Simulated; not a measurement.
# What SrHfO3 (model cell, started as cubic perovskite with Hf in the octahedra) distorts into, part 2 of 3

Aim: this structure of SrHfO3 (model cell, started as cubic perovskite with Hf in the octahedra) is to be tested for unstable modes, and one is followed downhill.

DFT PBEsol, scalar-relativistic, plane waves, PAW; PAW set soft_1.

So far, highest frequency on the path or at a solved wavevector (cm⁻¹): step 2 (phonons on a q mesh) 866. Also lowest frequency on the path (cm⁻¹): step 2 -176.

The structure was built from a prototype and need not be the compound's stable phase.

## Step 4: The mode frozen in, largest atomic shift 0.45 Å

The atoms are moved along the unstable eigenvector, the largest shift by 0.45 Å, with the cell fixed.

input.yaml reads:

```yaml
crystal:
  lattice:
    - [4.1062890954, 4.1062890954, 0.0]
    - [4.1062890954, 0.0, 4.1062890954]
    - [4.1062890954, 0.0, -4.1062890954]
  atoms:
    - { symbol: Sr, position: [0.0, 0.0, 0.0] }
    - { symbol: Sr, position: [0.0, 0.5, 0.5] }
    - { symbol: Hf, position: [0.5, 0.25, 0.75] }
    - { symbol: Hf, position: [0.5, 0.75, 0.25] }
    - { symbol: O, position: [0.5, 0.0547939989, 0.0547939989] }
    - { symbol: O, position: [0.5, 0.4452060011, 0.4452060011] }
    - { symbol: O, position: [0.0, 0.5, 0.0] }
    - { symbol: O, position: [0.0, 0.0, 0.5] }
    - { symbol: O, position: [0.5, -0.0547939989, 0.5547939989] }
    - { symbol: O, position: [0.5, 0.5547939989, -0.0547939989] }
kpoints:
  mp_grid: { grid: [6, 6, 6] }
hamiltonian:
  xc: pbesol
  pseudopotentials: { kind: paw, paw: { folder: soft_1 }, xc_functional: pbe }
scf:
  occupations: { method: gaussian, width: 0.02 }
output:
  forces: true
  stress: true
  eigenvalues: true
```

Started as:

```console
> dft run input.yaml --threads 4 --pin off --max-ram 16384MiB --backend cpu --events-out ev --progress --plain --runs-dir out
```

Numbers of over 12 decimals in the logs are rounded to 6 here.

The log of the run:

```text
[...]
Crystal: 10 atoms, lattice volume = 138.477 Å³
Basis set: ecut = 420 eV, 2733 PW (Γ), exchange–correlation on 80×80×80 points (8 copies of the dense FFT grid, shifted against one another)
Bands: 65, of which v1, the nominal top of the filled ones, is band 54 counted from 1 (53 counted from 0)
Symmetry: 16 space group operations
[...]
k-points: 30 of 216
[...]
k-point 0: bands = [... 50 lower, 9.9522, 9.9688, 9.9730, 9.9730, 14.1004, 14.1004, 14.3537, 14.8645, ... 4 higher]
  k-point 1: bands = [... 50 lower, 9.8064, 9.8406, 9.8826, 9.9374, 14.3757, 14.3783, 14.6245, 15.2989, ... 4 higher]
  k-point 2: bands = [... 50 lower, 9.5729, 9.7319, 9.7416, 9.8335, 15.0135, 15.0900, 15.2279, 16.1503, ... 4 higher]
  k-point 29: bands = [... 50 lower, 9.2540, 9.8589, 9.8979, 9.8979, 14.7502, 15.9528, 15.9528, 16.4960, ... 4 higher]
[key lines of the parts left out:]
SCF converged after 11 iterations
Free energy (F): -41565.874492 eV
Fermi energy:    12.072014 eV
P = ⅓ Tr σ = -3.4460 GPa (-34.460 kbar)
```

The job ended after 6.5 s (4 threads of Arm Neoverse V1, shared host; peak memory 0.63 GiB).

This step gave:

```yaml
pressure: -3.446 GPa
gap_on_the_k_mesh: 4.057 eV
energy_from_the_undistorted_cell: -31.33 meV/atom
```

The energy, extrapolated to zero smearing, is -31.33 meV/atom against the undistorted cell.

The run ends at a pressure of -3.45 GPa, with forces up to 0.073 eV/Å.

## Step 5: Energy along the mode, all amplitudes (two of the runs are shown above)

An imaginary frequency means negative curvature, so the energy should fall and then rise again as anharmonic terms take over.

Numbers from this step:

| Quantity | Value |
| --- | --- |
| depth at the lowest point sampled | 31.33 meV/atom |
| largest atomic shift at that point | 0.45 Å |

Table of energy from the parent by largest atomic shift:

```tsv
largest atomic shift (Å)	energy from the parent (meV/atom)
0.000	0
0.040	-0.579
0.080	-2.28
0.140	-6.69
0.220	-15.0
0.320	-25.8
0.450	-31.3
0.600	-6.55
```

Displacement at unit largest shift by atom:

```tsv
atom	x (Å)	y (Å)	z (Å)	size
Sr1	0.00	0.00	0.00	0.00
Sr2	0.00	0.00	0.00	0.00
Hf3	0.00	0.00	0.00	0.00
Hf4	0.00	0.00	0.00	0.00
O5	1.00	0.00	0.00	1.00
O6	-1.00	0.00	0.00	1.00
O7	0.00	0.00	0.00	0.00
O8	0.00	0.00	0.00	0.00
O9	0.00	0.00	-1.00	1.00
O10	0.00	0.00	1.00	1.00
```

The lowest of the steps tried is at 0.45 Å, 31.3 meV/atom below the parent; the bottom of the well need not coincide with a step.

## Step 6: Relaxing from the distorted cell

Starting from the lowest point found, all atoms and the cell are let go, so that strain and other modes of the same symmetry can join in.

Edit input.yaml of step 4 so:

```diff
@@ -22,3 +22,3 @@
 scf:
-  occupations: { method: gaussian, width: 0.02 }
+  occupations: { method: fixed }
 output:
@@ -27 +27,10 @@
   eigenvalues: true
+  write_density: true
+  write_potential: true
+  elf: true
+  volumetric_format: npy
+relax:
+  adjacent_minimum: "off"
+  f_tol: 0.002
+  max_steps: 120
+  cell: { stress_tol: 0.03 }
```

The log of the run:

```text
[...]
Crystal: 10 atoms, lattice volume = 138.477 Å³
Basis set: ecut = 420 eV, 2733 PW (Γ), exchange–correlation on 80×80×80 points (8 copies of the dense FFT grid, shifted against one another)
Bands: 65, of which v1, the nominal top of the filled ones, is band 54 counted from 1 (53 counted from 0)
Symmetry: 16 space group operations
[...]
k-points: 30 of 216
[...]
SCF iter   1: F=—  HF=-41568.307946 eV  |F-HF|=—  |Δ(HF+E_count)|=         —  Δρ=9.24e-2  dr2=9.47e0  ethr=3.10e-3  ⟨swp⟩=5.2  Hψ=6716  notcnv=0  defer=218
[...]
SCF iter  11: F=-41565.874492 eV  HF=-41565.874492 eV  |F-HF|=2.23e-8  |Δ(HF+E_count)|=   1.05e-7  Δρ=4.90e-6  dr2=2.91e-8  ethr=9.26e-11  ⟨swp⟩=20.3  Hψ=19777  notcnv=0
SCF 1 converged in 11 iterations: F = -41565.874492 eV  dr2 = 2.91e-8
[...]
relax step   1: F+E_penalty+E_count = -41565.87449174 eV  Δ(F+E_penalty+E_count) = +0.000e0 eV  max|allowed force component| = 7.310e-2 eV/Å  Δτ_max = 0.0000 Å  P = -3.446 GPa  Ω = 138.477 Å³  (11 SCF iters, dr2 threshold 1.00e-7 eV, accepted)
Crystal: 10 atoms, lattice volume = 133.786 Å³
Basis set: ecut = 420 eV, 2661 PW (Γ), exchange–correlation on 80×80×80 points (8 copies of the dense FFT grid, shifted against one another)
[...]
iter 1 solved again at ethr=1.82e-5 eV; its pass at ethr=3.10e-3 eV (dr2=1.97e-2 eV) is discarded
[...]
SCF iter   7: F=-41565.944134 eV  HF=-41565.944134 eV  |F-HF|=9.09e-10  |Δ(HF+E_count)|=   3.56e-7  Δρ=1.68e-5  dr2=3.12e-7  ethr=5.91e-10  ⟨swp⟩=12.0  Hψ=19257  notcnv=0
SCF 2 converged in 7 iterations: F = -41565.944134 eV  dr2 = 3.12e-7
[...]
relax step   2: F+E_penalty+E_count = -41565.94413381 eV  Δ(F+E_penalty+E_count) = -6.964e-2 eV  max|allowed force component| = 1.053e-3 eV/Å  Δτ_max = 0.0255 Å  P = +1.853 GPa  Ω = 133.786 Å³  energy of the carried Pulay correction = +1.111e-2 eV  (7 SCF iters, dr2 threshold 1.00e-6 eV, accepted)
Crystal: 10 atoms, lattice volume = 135.105 Å³
Basis set: ecut = 420 eV, 2677 PW (Γ), exchange–correlation on 80×80×80 points (8 copies of the dense FFT grid, shifted against one another)
[...]
SCF iter   6: F=-41565.949719 eV  HF=-41565.949719 eV  |F-HF|=4.94e-8  |Δ(HF+E_count)|=   1.29e-6  Δρ=7.20e-6  dr2=5.31e-8  ethr=9.26e-10  ⟨swp⟩=12.4  Hψ=19897  notcnv=0
SCF 3 converged in 6 iterations: F = -41565.949719 eV  dr2 = 5.31e-8
relax step   3: F+E_penalty+E_count = -41565.94971872 eV  Δ(F+E_penalty+E_count) = -5.585e-3 eV  max|allowed force component| = 1.053e-2 eV/Å  Δτ_max = 0.0031 Å  P = +0.089 GPa  Ω = 135.105 Å³  energy of the carried Pulay correction = +7.947e-3 eV  (6 SCF iters, dr2 threshold 1.00e-6 eV, accepted)
[...]
relax step   4: F+E_penalty+E_count = -41565.94982908 eV  Δ(F+E_penalty+E_count) = -1.104e-4 eV  max|allowed force component| = 3.930e-3 eV/Å  Δτ_max = 0.0006 Å  P = -0.008 GPa  Ω = 135.170 Å³  energy of the carried Pulay correction = +7.791e-3 eV  (4 SCF iters, dr2 threshold 4.62e-7 eV, accepted)
[...]
relax step   5: F+E_penalty+E_count = -41565.94983720 eV  Δ(F+E_penalty+E_count) = -8.113e-6 eV  max|allowed force component| = 8.260e-4 eV/Å  Δτ_max = 0.0006 Å  P = -0.003 GPa  Ω = 135.171 Å³  energy of the carried Pulay correction = +7.790e-3 eV  (5 SCF iters, dr2 threshold 4.48e-9 eV, accepted)
[...]
relax step   6: F+E_penalty+E_count = -41565.94334670 eV  Δ(F+E_penalty+E_count) = +6.490e-3 eV  max|allowed force component| = 1.139e-3 eV/Å  Δτ_max = 0.0000 Å  P = -0.095 GPa  Ω = 135.171 Å³  stress off target by 1.33e-1 GPa  SCF on the basis re-selected at this cell (its energy is not comparable with the rows above)  (7 SCF iters)
[...]
relax step   7: F+E_penalty+E_count = -41565.94358234 eV  Δ(F+E_penalty+E_count) = -2.356e-4 eV  max|allowed force component| = 2.382e-4 eV/Å  Δτ_max = 0.0007 Å  P = -0.003 GPa  Ω = 135.089 Å³  energy of the carried Pulay correction = +1.952e-4 eV  (4 SCF iters, dr2 threshold 4.44e-8 eV, accepted)
[...]
SCF iter   1: F=—  HF=-41565.943439 eV  |F-HF|=—  |Δ(HF+E_count)|=         —  Δρ=6.19e-6  dr2=3.59e-8  ethr=9.75e-7  ⟨swp⟩=3.9  Hψ=12317  notcnv=0  defer=269
eigensolver tolerance schedule: the retry pair's looser diagonalisation over-reported the residual by 29336.93 of it (diagonalisation noise at an unbounded share of the residual, at the tolerance the schedule requests for it); recorded, not acted on — ethr = c·dr2/N_el stays at c = 1.0e-1
[...]
SCF iter   2: F=—  HF=-41565.943444 eV  |F-HF|=—  |Δ(HF+E_count)|=   4.31e-6  Δρ=4.13e-6  dr2=1.80e-8  ethr=3.32e-11  ⟨swp⟩=4.0  Hψ=6200  notcnv=0  defer=262
[...]
SCF iter   6: F=-41565.943444 eV  HF=-41565.943444 eV  |F-HF|=2.18e-11  |Δ(HF+E_count)|=    0.00e0  Δρ=1.86e-7  dr2=3.27e-11  ethr=1.00e-12  ⟨swp⟩=18.9  Hψ=14985  notcnv=0
SCF 8 converged in 6 iterations: F = -41565.943444 eV  dr2 = 3.27e-11
relax step   8: F+E_penalty+E_count = -41565.94344380 eV  Δ(F+E_penalty+E_count) = +1.385e-4 eV  max|allowed force component| = 2.324e-4 eV/Å  Δτ_max = 0.0000 Å  P = -0.004 GPa  Ω = 135.089 Å³  stress off target by 5.78e-3 GPa  SCF on the basis re-selected at this cell (its energy is not comparable with the rows above)  (6 SCF iters)
[...]
SCF converged after 6 iterations
Free energy (F): -41565.943444 eV
[...]
Internal energy: -41565.943444 eV  (E = F + TS)
E sigma→0 (E₀):  -41565.943444 eV
Fermi energy:    10.374410 eV
[...]
--- Forces (eV/Å), atoms counted from 1 ---
  atom   1  Sr    -0.00000000     0.00000000     0.00000000
  atom   2  Sr     0.00000000    -0.00000000     0.00000000
  atom   3  Hf    -0.00000000    -0.00000000     0.00000000
  atom   4  Hf    -0.00000000    -0.00000000    -0.00000000
  atom   5  O      0.00023239     0.00000000     0.00000000
  atom   6  O     -0.00023239     0.00000000     0.00000000
  atom   7  O      0.00000000     0.00000000    -0.00000000
  atom   8  O     -0.00000000    -0.00000000     0.00000000
  atom   9  O     -0.00000000     0.00000000    -0.00023239
  atom  10  O      0.00000000    -0.00000000     0.00023239
  max |Σ_I F_I| component: 7.37e-18 eV/Å
--- Stress (GPa, compression-positive) ---
       -0.005775      -0.000000      -0.000000
       -0.000000      -0.000802       0.000000
       -0.000000       0.000000      -0.005775
  P = ⅓ Tr σ = -0.0041 GPa (-0.041 kbar)
--- Band table (eV; the first three rows and the last of 30) ---
  k-point 0: bands = [... 50 lower, 10.2581, 10.3006, 10.3744, 10.3744, 14.4677, 14.4677, 14.8708, 15.3724, ... 7 higher]
  k-point 1: bands = [... 50 lower, 10.1525, 10.1861, 10.2371, 10.2625, 14.7444, 14.7445, 15.1513, 15.8080, ... 7 higher]
  k-point 2: bands = [... 50 lower, 9.8901, 10.0490, 10.1097, 10.2052, 15.3805, 15.4775, 15.7620, 16.5391, ... 7 higher]
  k-point 29: bands = [... 50 lower, 9.5665, 10.1799, 10.3143, 10.3143, 15.2441, 16.3318, 16.3318, 16.8612, ... 7 higher]
--- Relaxed structure (6 steps of the walk, 6 accepted, 2 SCFs on fresh bases) ---
  F+E_penalty+E_count = -41565.94344380 eV   max|allowed force component| = 2.324e-4 eV/Å   (the final SCF, on the basis selected at the relaxed cell)
  cell:  # Å, volume = 135.0887 Å³
    - [4.041066, 4.136156, 0]
    - [4.041066, 0, 4.041066]
    - [4.041066, 0, -4.041066]
  atoms:
    - { symbol: Sr, position: [0, 0, 0] }
    - { symbol: Sr, position: [0, 0.5, 0.5] }
    - { symbol: Hf, position: [0.500000, 0.250000, 0.750000] }
    - { symbol: Hf, position: [0.500000, 0.750000, 0.250000] }
    - { symbol: O, position: [0.500000, 0.057463, 0.057463] }
    - { symbol: O, position: [0.500000, 0.442537, 0.442537] }
    - { symbol: O, position: [0, 0.5, 0.0] }
    - { symbol: O, position: [0, 0.0, 0.5] }
    - { symbol: O, position: [0.500000, -0.057463, 0.557463] }
    - { symbol: O, position: [0.500000, 0.557463, -0.057463] }
```

It took 52 s on 4 threads; peak memory 0.65 GiB; 3.4 min of CPU time.

Relaxation path:

```tsv
step	energy less that of the first step (eV)	largest force component (eV/Å)	pressure (GPa)	volume (Å³)
1	0.0000	0.0731	-3.45	138.48
2	-0.0696	0.0011	1.85	133.79
3	-0.0752	0.0105	0.09	135.10
4	-0.0753	0.0039	-0.01	135.17
5	-0.0753	0.0008	0.00	135.17
6*	-0.0689	0.0011	-0.09	135.17
7	-0.0691	0.0002	0.00	135.09
8*	-0.0690	0.0002	0.00	135.09
```

Relaxation steps marked * repeat the geometry before them on a plane-wave basis chosen anew for their cell, so energy and pressure can jump there.

The run keeps the 16 symmetry operations that it works with, so distortions that break them were not tested.

```tsv
conventional cell, symmetrised	before	after	change
a (Å)	5.807	5.715	-1.6 %
b (Å)	5.807	5.715	-1.6 %
c (Å)	8.213	8.272	+0.7 %
volume (Å³/atom)	13.85	13.51	-2.4 %
```

The atoms that moved most (Å, as changes of fractional coordinates times the final cell):

```tsv
atom	dx	dy	dz	length
O10	0.000	0.000	0.022	0.022
O9	0.000	0.000	-0.022	0.022
O5	0.022	0.000	0.000	0.022
O6	-0.022	0.000	0.000	0.022
```

Numbers from this step:

```
pressure          : -0.004118 GPa
gap on the k-mesh : 4.093 eV
volume per atom   : 13.51 Å³
```

Electrostatic potential energy in the ac plane of the conventional cell at fractional y = 0.000, with atoms of Sr and Hf and O within 0.2 Å of it. With pseudopotentials it is smooth inside the atoms' cores, unlike the true potential.

Ten even steps from '_' (-116 eV) to '@' (16 eV), each cell a mean:
```
######@@@@@@@@@@@@@@@@@@@@%%####
####%%@@@@@@@@@@@@@@@@@@@@@@%%##
%%%%@@@@@@@@@@@@@@@@@@@@@@@@@@%%
%%@@@@@@@@@@%%****##@@@@@@@@@@%%
**%%@@@@@@%%**..__--%%@@@@@@@@##
**##@@@@@@%%==____..##@@@@@@%%**
**##@@@@@@%%**..__--%%@@@@@@%%##
%%@@@@@@@@@@%%****##@@@@@@@@@@%%
%%%%@@@@@@@@@@@@@@@@@@@@@@@@@@%%
####%%@@@@@@@@@@@@@@@@@@@@@@%%##
######@@@@@@@@@@@@@@@@@@@@%%####
%%####@@@@@@@@@@@@@@@@@@@@%%####
####%%@@@@@@@@@@@@@@@@@@@@%%####
##%%@@@@@@@@@@@@@@@@@@@@@@@@%%##
@@@@@@@@@@@@@@%%%%%%@@@@@@@@@@@@
##%%@@@@@@@@##==--++%%@@@@@@@@%%
**##@@@@@@%%==____..##@@@@@@%%**
**##@@@@@@%%==____..##@@@@@@%%**
##%%@@@@@@@@##--::++%%@@@@@@@@%%
@@@@@@@@@@@@@@%%%%%%@@@@@@@@@@@@
##%%@@@@@@@@@@@@@@@@@@@@@@@@%%%%
####%%@@@@@@@@@@@@@@@@@@@@%%####
%%####@@@@@@@@@@@@@@@@@@@@%%####
```
Columns run along a (5.7 Å; values clipped at the 3rd and 97th percentile), rows up along c (8.3 Å), edges of the conventional cell, whose origin can differ from the input's. Atoms in or near the plane, at fractional coordinates: Sr at (0.50, 0.75), Sr at (0.50, 0.25), Hf at (0.00, 0.00), Hf at (0.00, 0.50), O at (0.00, 0.75), O at (0.00, 0.25).

ELF in the ac plane of the conventional cell at fractional y = 0.000, with atoms of Sr and Hf and O within 0.2 Å of it. It is the smooth field of the valence electrons, not physical close to the nuclei.

Ten even steps from '_' (0.04) to '@' (0.85), each cell a mean:
```
@@@@==..::--::____..----..::##@@
%%**::__....________..::..__==##
--::________::====--________..::
##**==..__::##@@@@%%++____::++##
%%@@##::__**@@##**@@%%::..++@@%%
++%%%%--..##@@--..##@@--..**@@**
%%@@##::__**@@##**@@%%::..++@@%%
####==..__::##@@@@%%++____::**##
--::________::==++--..______..::
##++::__....________..::..__==##
@@@@==..::--::____..----..::##@@
@@@@++..--==--____..====..::%%@@
@@%%--__::--..______::--....**@@
++--..__..____....__________::==
==--::____..==##%%**::____..--==
@@%%**::__==@@@@@@@@##..__==%%@@
**%%%%--..##@@++--%%@@--..**@@##
**%%%%--..##@@++::##@@--..**@@##
@@%%**::__==@@@@%%@@##..__==%%@@
==--::____..==##%%**::____..--==
++--____..____......________::==
@@%%--__::::..______::::....**@@
@@@@++..--==::____..--==..::%%@@
```
Columns run along a (5.7 Å), rows up along c (8.3 Å), edges of the conventional cell, whose origin can differ from the input's. Atoms in or near the plane, at fractional coordinates: Sr at (0.50, 0.75), Sr at (0.50, 0.25), Hf at (0.00, 0.00), Hf at (0.00, 0.50), O at (0.00, 0.75), O at (0.00, 0.25).

Valence density in the ac plane of the conventional cell at fractional y = 0.000, with atoms of Sr and Hf and O within 0.2 Å of it. It is the smooth field of the valence electrons, not physical close to the nuclei.

Ten steps, logarithmic in the rise over the least value, from '0' (0 e/Å³) to '9' (47 e/Å³), each cell a mean:
```
9620000000000158
5310000000000025
2100000110000011
2100001232100012
5310013333200024
6410013333200135
5310013333200024
2200001332100012
2100000110000011
5310000000000024
9620000000000148
9730000000000159
7520000000000137
3200000000000013
2100001221000011
4210012333100013
5410013333200135
5410013333200135
4210012333100023
2100001221000011
3200000000000013
7520000000000136
9730000000000159
```
Columns run along a (5.7 Å), rows up along c (8.3 Å), edges of the conventional cell, whose origin can differ from the input's. Atoms in or near the plane, at fractional coordinates: Sr at (0.50, 0.75), Sr at (0.50, 0.25), Hf at (0.00, 0.00), Hf at (0.00, 0.50), O at (0.00, 0.75), O at (0.00, 0.25).

The distorted start has space group I4/mcm; the relaxation ends in I4/mcm.

## Step 7: The new phase in its own primitive cell

The relaxed structure is symmetrised, reduced to its primitive cell and relaxed tightly, as its phonons need.

input.yaml reads:

```yaml
crystal:
  lattice:
    - [-2.8574654413, 2.8574654413, 4.136156204]
    - [2.8574654413, -2.8574654413, 4.136156204]
    - [2.8574654413, 2.8574654413, -4.136156204]
  atoms:
    - { symbol: Sr, position: [0.75, 0.25, 0.5] }
    - { symbol: Sr, position: [0.25, 0.75, 0.5] }
    - { symbol: Hf, position: [0.0, 0.0, 0.0] }
    - { symbol: Hf, position: [0.5, 0.5, 0.0] }
    - { symbol: O, position: [0.6925374224, 0.1925374224, 0.8850748447] }
    - { symbol: O, position: [0.3074625776, 0.8074625776, 0.1149251553] }
    - { symbol: O, position: [0.75, 0.75, 0.0] }
    - { symbol: O, position: [0.25, 0.25, 0.0] }
    - { symbol: O, position: [0.1925374224, 0.3074625776, 0.5] }
    - { symbol: O, position: [0.8074625776, 0.6925374224, 0.5] }
kpoints:
  mp_grid: { grid: [6, 6, 6] }
hamiltonian:
  xc: pbesol
  pseudopotentials: { kind: paw, paw: { folder: soft_1 }, xc_functional: pbe }
scf:
  occupations: { method: fixed }
output:
  forces: true
  stress: true
  eigenvalues: true
relax:
  adjacent_minimum: "off"
  f_tol: 0.001
  max_steps: 60
  cell: { stress_tol: 0.01 }
```

The log of the run:

```text
[...]
Crystal: 10 atoms, lattice volume = 135.089 Å³
Basis set: ecut = 420 eV, 2677 PW (Γ), exchange–correlation on 80×80×80 points (8 copies of the dense FFT grid, shifted against one another)
Bands: 65, of which v1, the nominal top of the filled ones, is band 54 counted from 1 (53 counted from 0)
Symmetry: 16 space group operations
[...]
k-points: 30 of 216
[...]
- { symbol: Hf, position: [0.0, 0.0, 0.0] }
    - { symbol: Hf, position: [0.5, 0.5, 0.0] }
    - { symbol: O, position: [0.692537422375, 0.192537422375, 0.885075] }
    - { symbol: O, position: [0.307462577625, 0.807462577625, 0.114925] }
    - { symbol: O, position: [0.750000, 0.750000, 0.0] }
    - { symbol: O, position: [0.25, 0.25, 0.0] }
    - { symbol: O, position: [0.192537422375, 0.307462577625, 0.5] }
    - { symbol: O, position: [0.807463, 0.692537, 0.5] }
[key lines of the parts left out:]
SCF converged after 8 iterations
Free energy (F): -41565.943444 eV
Fermi energy:    10.374408 eV
P = ⅓ Tr σ = -0.0041 GPa (-0.041 kbar)
```

The job ended after 13 s (4 threads; peak memory 0.64 GiB; 52 s of CPU time).

Little changed from the start: no atom moved by 0.005 Å and no cell edge by 0.1 %.

Numbers from this step:

| Item | Value |
| --- | --- |
| pressure | -0.004130 GPa |
| direct gap on mesh | 4.093 eV |

The largest force component left is 0.16 meV/Å and the pressure is -0.004 GPa, within the tolerances set. The cell now holds 13.51 Å³/atom.

[end of part 2 of 3]

[Logs are printed without paths, hosts, clocks, repeated set-up lines and the standing remarks that a program may print on its own settings, such as how far it seeks lower states.]

[Hosts, paths, dates, database ids (printed as entryN), source tags and the programs' standing remarks are cut or masked in the printed files.]
